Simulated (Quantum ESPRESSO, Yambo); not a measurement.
## A GW run on PbO2 (1T monolayer) in Yambo, with inputs changed

A base run on PbO2 (1T monolayer), then changed inputs.

Program: Yambo 5.3.0. Level of theory: PBE and many-body steps on it, plane waves. Results are calculated unless marked as measured.

## Step 1: Starting point

The cell holds 3 atoms: 1 Pb and 2 O. Its edges and angles: a = 3.418 Å, b = 3.418 Å, c = 14.000 Å, α = 90.0°, β = 90.0°, γ = 120.0°. Vacuum lies along c.

Structure file:

```
Pb O
1.0
     3.41777    0.00000    0.00000
    -1.70889    2.95988    0.00000
     0.00000    0.00000   14.00000
Pb O
1 2
Direct
  0.00000 0.00000 0.50000
  0.33333 0.66667 0.57616
  0.66667 0.33333 0.42384
```

The structure was relaxed with PBE. The runs that relaxed it are not among those shown. Spin-orbit coupling is left out unless a step names it.

## Step 2: Base

This step: Yambo 5.3.0; G0W0 on PBE, plane waves, norm-conserving pseudopotentials.

G0W0 replaces the xc potential by the self-energy, built once from these orbitals. Only a window of levels is corrected, while the sums run over the empty bands that the input names.

Input file gw2.in:

```
HF_and_locXC
gw0
dyson
ppa
em1d
rim_cut
rim_w
RandQpts= 3000000
RandGvec= 100 RL
CUTGeo= "slab z"
RandGvecW= 9 RL
EXXRLvcs= 72 Ry
VXCRLvcs= 288 Ry
Chimod= "HARTREE"
% BndsRnXp
 1 | 65 |
%
NGsBlkXp= 6.5 Ry
% LongDrXp
 1 | 1 | 0 |
%
% GbndRnge
 1 | 65 |
%
DysSolver= "n"
ExtendOut
PPAPntXp= 27.21138 eV
% QPkrange
 11 | 11 | 12 | 15 |
 1 | 1 | 12 | 15 |
%
```

Launch:

```console
$ OMP_NUM_THREADS=1 mpirun -n 4 yambo -F gw2.in -J gw2 -C gw2 > gw2.log
```

Output:

```text
 Yambo, version 5.3.0

 [02] CORE Variables Setup
 =========================

  [... cell, symmetries and grids as in the set-up ...]

  [02.05] Energies & Occupations
  ==============================

  [X] === General ===
  [X] Electronic Temperature                        :  0.000000  0.000000 [eV K]
  [X] Bosonic    Temperature                        :  0.000000  0.000000 [eV K]
  [X] Finite Temperature mode                       : no
  [X] El. density                                   :  0.18358E+24 [cm-3]
  [X] Fermi Level                                   : -3.266667 [eV]

  [X] === Gaps and Widths ===
  [X] Conduction Band Min                           :  1.244515 [eV]
  [X] Valence Band Max                              :  0.000000 [eV]
  [X] Filled Bands                                  :  13
  [X] Empty Bands                                   :   14  126
  [X] Direct Gap                                    :  1.604166 [eV]
  [X] Direct Gap localized at k                     :  1
  [X] Indirect Gap                                  :  1.244515 [eV]
  [X] Indirect Gap between kpts                     :  11   1
  [X] Last valence band width                       :  0.359651 [eV]
  [X] 1st conduction band width                     :  2.437372 [eV]

 [03] Transferred momenta grid and indexing
 ==========================================

 IBZ Q-points                                      :  12
 BZ  Q-points                                      :   81

 K/Q-points units:
 rlu = crystal or reduced units; cc = cartesian coordinates; iku = interal k-units

 Q [ 1]         [rlu]:  0.000000  0.000000  0.000000
 Q [ 2]         [rlu]:  0.80102E-17  0.11111       0.0000
 Q [ 3]         [rlu]:  0.16020E-16  0.22222       0.0000
 Q [ 4]         [rlu]:  0.24031E-16  0.33333       0.0000
 Q [ 5]         [rlu]:  0.32041E-16  0.44444       0.0000
 Q [ 6]         [rlu]:  0.111111  0.111111  0.000000
 Q [ 7]         [rlu]:  0.111111  0.222222  0.000000
 Q [ 8]         [rlu]:  0.111111  0.333333  0.000000
 Q [ 9]         [rlu]:  0.111111  0.444444  0.000000
 Q [10]         [rlu]:  0.222222  0.222222  0.000000
 Q [11]         [rlu]:  0.222222  0.333333  0.000000
 Q [12]         [rlu]:  0.333333  0.333333  0.000000

 [04] Coloumb potential Random Integration (RIM)
 ===============================================

 Performing RIM of v_slab

  [04.01] RIM initialization
  ==========================

  * Diagonal components only detected *

  8 x (sBL volume)        :  0.025633 [a.u.]
  sBZ random points       :  3000000
  Points outside the sBZ  :  24000829
  RL volume               :  0.259536 [a.u.]
  Integrated volume       :  0.259527 [a.u.]

  [04.02] RIM integrals
  =====================

  Gamma point sphere radius             :  0.029307 [a.u.]
  Points outside the sphere             :  2398884
  [Int_sBZ(q=0) 1/q^2]*(Vol_sBZ)^(-1/3) =:  7.176830
                                 should be <:  7.795600

  Summary of Coulomb integrals for non-metallic bands |Q|[au] RIM/Bare

  Q [1] 0.100000E-4 0.920626 * Q [2] 0.124814 0.875729
  Q [6] 0.216185 0.976731 * Q [3] 0.249629 0.990875
  Q [7] 0.330228 1.005297 * Q [4] 0.374443 1.007433
  Q [10] 0.432370 1.007958 * Q [8] 0.450025 1.007828
  Q [5] 0.499257 1.007206 * Q [11] 0.544053 1.006530
  Q [9] 0.571971 1.006074 * Q [12] 0.648554 1.004970
  Non-periodic chartesian directions : none
  Optical renormalization            :  26.45617 [au]
  Polarizability dimension           : length

 [05] Coloumb potential CutOffslab
 =================================

 Cut directionsZ
 Slab Cutoff:Z
 Symmetry test passed : yes

 [06] Dipoles
 ============

  [06.01] Setup: observables and procedures
  =========================================

 [07] Dynamic Dielectric Matrix (PPA)
 ====================================

 [WR./gw2//ndb.pp]---------------------------------------------------------------
  Brillouin Zone Q/K grids (IBZ/BZ)                :   12   81   12   81
  RL vectors                                       :  12197 [WF]
[...]
BZ energy Double Grid                            : no
  BZ energy DbGd points                            : 0
  BZ Q point size factor                           : -1.000000
  X Optical Averaged directions                    : none

 [08] Local Exchange-Correlation + Non-Local Fock
 ================================================

 [VXC] Plane waves :   78893
 [EXS] Plane waves :   9893

 QP @ state[ 1 ] K range:  1  1
 QP @ state[ 1 ] b range:  12  15
 QP @ state[ 2 ] K range:  11  11
 QP @ state[ 2 ] b range:  12  15

 [xc] Functional : Perdew, Burke & Ernzerhof(X)+Perdew, Burke & Ernzerhof(C)
 [xc] LIBXC used to calculate xc functional
  PP Number of Atomic Species                      :  2
  NLCC RL compoments                               :   78893
  PP Number of Atomic Species                      :  2
  NLCC RL compoments                               :   78893

 [xc] E_xc :  -14.35109 [Ha]
      E_xc :  -28.70218 [Ry]

  Local XC kind (lXC) : Perdew, Burke & Ernzerhof(X)+Perdew, Burke & Ernzerhof(C)
  Non-Local XC kind (nlXC) : Hartree-Fock

  Corrections @ K [1] :  [eV]
 <12|nlXC|12> = -23.82030 -0.33928E-17 <12|lXC|12> = -19.84074 -0.37763E-15
 <13|nlXC|13> = -23.82030 -0.15847E-16 <13|lXC|13> = -19.84074 -0.38946E-29
 <14|nlXC|14> = -15.38952 -0.31236E-17 <14|lXC|14> = -16.80665  0.47204E-16
 <15|nlXC|15> = -8.004174  0.15843E-18 <15|lXC|15> = -11.22043 -0.87636E-28

  Corrections @ K [11] :  [eV]
 <12|nlXC|12> = -24.12073 -0.69124E-17 <12|lXC|12> = -19.26025 -0.37763E-15
 <13|nlXC|13> = -24.60992 -0.93463E-17 <13|lXC|13> = -19.49169 -0.18882E-15
 <14|nlXC|14> = -15.27601  0.14526E-17 <14|lXC|14> = -19.12774 -0.19472E-15
 <15|nlXC|15> = -8.383568  0.39119E-18 <15|lXC|15> = -12.93744 -0.24782E-15

 [09] Dyson equation: Newton solver
 ==================================

  [09.01] RIM-W interpolation
  ===========================

  [WARNING] RIM-W works only for 2D semiconductors with slab cutoff
  Found compatible q grid: 2D
  q_min[ 1 ]:  0.11111      0.40682E-11   0.0000     [rlu]
   0.111111  0.055556  0.000000 [iku]
  q_min[ 2 ]:  0.54961E-11  0.11111       0.0000     [rlu]
   0.92500E-11  0.11111       0.0000     [iku]
  G-vectors :   9
  G-vectors loaded:   61
  Number of interpolated frequencies:  2

  Evaluating coefficients q = 0
  Evaluating coefficients q = 0

  [09.02] RIM-W integrals
  =======================

  8 x (sBL volume)        :  0.025633 [a.u.]
  sBZ random points       :  3000000
  Points outside the sBZ  :  24000829
  RL volume               :  0.259536 [a.u.]
  Integrated volume       :  0.259527 [a.u.]

  [09.03] RIM integrals
  =====================

  Comparison between head Wc = W - v averages: < Wc > [au] RIM-W/RIM

   < -Wc [Q = 1] > 0.161193E-1 0.130602E-4 * < -Wc [Q = 2] > 0.004273 0.004173
   < -Wc [Q = 3] > 0.975478E-3 0.963033E-3 * < -Wc [Q = 4] > 0.355746E-3 0.352440E-3
   < -Wc [Q = 5] > 0.164491E-3 0.163432E-3 * < -Wc [Q = 6] > 0.001365 0.001345
   < -Wc [Q = 7] > 0.492933E-3 0.488195E-3 * < -Wc [Q = 8] > 0.219543E-3 0.218116E-3
   < -Wc [Q = 9] > 0.112935E-3 0.112437E-3 * < -Wc [Q = 10] > 0.245726E-3 0.244210E-3
   < -Wc [Q = 11] > 0.131346E-3 0.130814E-3 * < -Wc [Q = 12] > 0.795997E-4 0.793873E-4

  Comparison between head Wc = W - v averages: < Wc > [au] RIM-W/RIM

   < -Wc [G = 1,G`=0] > 0.161193E-1 0.130602E-4 * < -Wc [G = 2,G`=0] >-0.968678E-3  0.00000
   < -Wc [G = 3,G`=0] >-0.968707E-3  0.00000 * < -Wc [G = 4,G`=0] > 0.295082E-4  0.00000
   < -Wc [G = 5,G`=0] > 0.295113E-4  0.00000 * < -Wc [G = 6,G`=0] > 0.243729E-4  0.00000
   < -Wc [G = 7,G`=0] > 0.243671E-4  0.00000 * < -Wc [G = 8,G`=0] >-0.863591E-5  0.00000
   < -Wc [G = 9,G`=0] >-0.863552E-5  0.00000

 [10] G0W0 (W PPA)
 =================

 [  GW  ] Bands range     :    1   65
 [GW/PPA] G damping       :  0.100000 [eV]

 QP @ state[ 1 ] K range:  1  1
 QP @ state[ 1 ] b range:  12  15
 QP @ state[ 2 ] K range:  11  11
 QP @ state[ 2 ] b range:  12  15

  Sc/G bands                                       :    1   65
  Sc/G damping                                     :  0.100000 ev
  Sc bands terminator                              : no
  Sx RL components                                 :   9893

  QP @ state[ 1 ] K range                          :  1  1
  QP @ state[ 1 ] b range                          :  12  15
  QP @ state[ 2 ] K range                          :  11  11
  QP @ state[ 2 ] b range                          :  12  15
  GF energies kind                                 : Perdew, Burke & Ernzerhof(X)+Perdew, Burke & Ernzerhof(C)
  GF WF`s kind                                     : Perdew, Burke & Ernzerhof(X)+Perdew, Burke & Ernzerhof(C)
  Xs energies kind                                 : Perdew, Burke & Ernzerhof(X)+Perdew, Burke & Ernzerhof(C)
  Xs WF`s kind                                     : Perdew, Burke & Ernzerhof(X)+Perdew, Burke & Ernzerhof(C)

 [14] Game Over & Game summary
```

Wall time 2.8 min (4 MPI ranks of Arm Neoverse V2, shared host); peak memory 2.6 GiB.

This step gave:

- G0W0 gap on the points computed: 2.620 eV
- starting gap on the mesh: 1.245 eV
- k of the valence top: 0.2222, 0.3333, 0
- k of the conduction bottom: 0, 0, 0
- least direct G0W0 gap on the computed points: 2.742 eV
- Z at the valence top: 0.7268
- Z at the conduction bottom: 0.7747

The gap on the mesh goes from 1.24 eV to 2.62 eV, a correction of +1.38 eV.

## Step 3: Damping of G

gw6.in, as its differences from gw2.in of step 2:

```diff
@@ -31 +31,2 @@
 %
+GDamping= 0.5 eV
```

Launch:

```console
$ OMP_NUM_THREADS=1 mpirun -n 4 yambo -F gw6.in -J gw6,gw2_W -C gw6 > gw6.log
```

Output:

```text
 Yambo, version 5.3.0

 [02] CORE Variables Setup
 =========================

  [... cell, symmetries and grids as in the set-up ...]

  [02.05] Energies & Occupations
  ==============================

  [X] === General ===
  [X] Electronic Temperature                        :  0.000000  0.000000 [eV K]
  [X] Bosonic    Temperature                        :  0.000000  0.000000 [eV K]
  [X] Finite Temperature mode                       : no
  [X] El. density                                   :  0.18358E+24 [cm-3]
  [X] Fermi Level                                   : -3.266667 [eV]

  [X] === Gaps and Widths ===
  [X] Conduction Band Min                           :  1.244515 [eV]
  [X] Valence Band Max                              :  0.000000 [eV]
  [X] Filled Bands                                  :  13
  [X] Empty Bands                                   :   14  126
  [X] Direct Gap                                    :  1.604166 [eV]
  [X] Direct Gap localized at k                     :  1
  [X] Indirect Gap                                  :  1.244515 [eV]
  [X] Indirect Gap between kpts                     :  11   1
  [X] Last valence band width                       :  0.359651 [eV]
  [X] 1st conduction band width                     :  2.437372 [eV]

 [03] Transferred momenta grid and indexing
 ==========================================

 IBZ Q-points                                      :  12
 BZ  Q-points                                      :   81

 K/Q-points units:
 rlu = crystal or reduced units; cc = cartesian coordinates; iku = interal k-units

 Q [ 1]         [rlu]:  0.000000  0.000000  0.000000
 Q [ 2]         [rlu]:  0.80102E-17  0.11111       0.0000
 Q [ 3]         [rlu]:  0.16020E-16  0.22222       0.0000
[...]
Q [ 8]         [rlu]:  0.111111  0.333333  0.000000
 Q [ 9]         [rlu]:  0.111111  0.444444  0.000000
 Q [10]         [rlu]:  0.222222  0.222222  0.000000
 Q [11]         [rlu]:  0.222222  0.333333  0.000000
 Q [12]         [rlu]:  0.333333  0.333333  0.000000

 [04] Coloumb potential Random Integration (RIM)
 ===============================================

 Summary of Coulomb integrals for non-metallic bands |Q|[au] RIM/Bare

 Q [1] 0.100000E-4 0.920626 * Q [2] 0.124814 0.875729
 Q [6] 0.216185 0.976731 * Q [3] 0.249629 0.990875
 Q [7] 0.330228 1.005297 * Q [4] 0.374443 1.007433
 Q [10] 0.432370 1.007958 * Q [8] 0.450025 1.007828
 Q [5] 0.499257 1.007206 * Q [11] 0.544053 1.006530
 Q [9] 0.571971 1.006074 * Q [12] 0.648554 1.004970
 Non-periodic chartesian directions : none
 Optical renormalization            :  26.45617 [au]
 Polarizability dimension           : length

 [05] Coloumb potential CutOff slab z
 ====================================

 [06] Dipoles
 ============

  [06.01] Setup: observables and procedures
  =========================================

 [07] Dynamic Dielectric Matrix (PPA)
 ====================================

  Sc/G bands                                       :    1   65
  Sc/G damping                                     :  0.500000 ev
  Sc bands terminator                              : no
  Sx RL components                                 :   9893

  QP @ state[ 1 ] K range                          :  1  1
  QP @ state[ 1 ] b range                          :  12  15
  QP @ state[ 2 ] K range                          :  11  11
  QP @ state[ 2 ] b range                          :  12  15
  GF energies kind                                 : Perdew, Burke & Ernzerhof(X)+Perdew, Burke & Ernzerhof(C)
  GF WF`s kind                                     : Perdew, Burke & Ernzerhof(X)+Perdew, Burke & Ernzerhof(C)
  Xs energies kind                                 : Perdew, Burke & Ernzerhof(X)+Perdew, Burke & Ernzerhof(C)
  Xs WF`s kind                                     : Perdew, Burke & Ernzerhof(X)+Perdew, Burke & Ernzerhof(C)

 [14] Game Over & Game summary
```

Run time: 47 s. Hardware: 4 MPI ranks; peak memory 2.6 GiB; 3.1 min of CPU time.

This step gave:

```
G0W0 gap on the points computed              : 2.624 eV
starting gap on the mesh                     : 1.245 eV
k of the valence top                         : 0.2222, 0.3333, 0
k of the conduction bottom                   : 0, 0, 0
least direct G0W0 gap on the computed points : 2.745 eV
Z at the valence top                         : 0.7277
Z at the conduction bottom                   : 0.7752
```

Against G0W0 in Yambo (9×9×1 mesh, 65 bands, screening to 88.4 eV, Godby-Needs plasmon pole), the gap moves by +0.003 eV.

(Continued in part 2 of 2.)

[Paths, hosts, dates, memory and timing lines, banners, echoed tables and standing remarks are left out of the program output.]

[Logs are printed without paths, hosts, clocks, repeated set-up lines and the standing remarks that a program may print on its own settings, such as how far it seeks lower states.]

[Runs of the session that timed out or met a known fault of the program may be left out.]

[Hosts, paths, dates, database ids (printed as entryN), source tags and the programs' standing remarks are cut or masked in the printed files.]

[This study's Quantum ESPRESSO runs used version 7.5.]
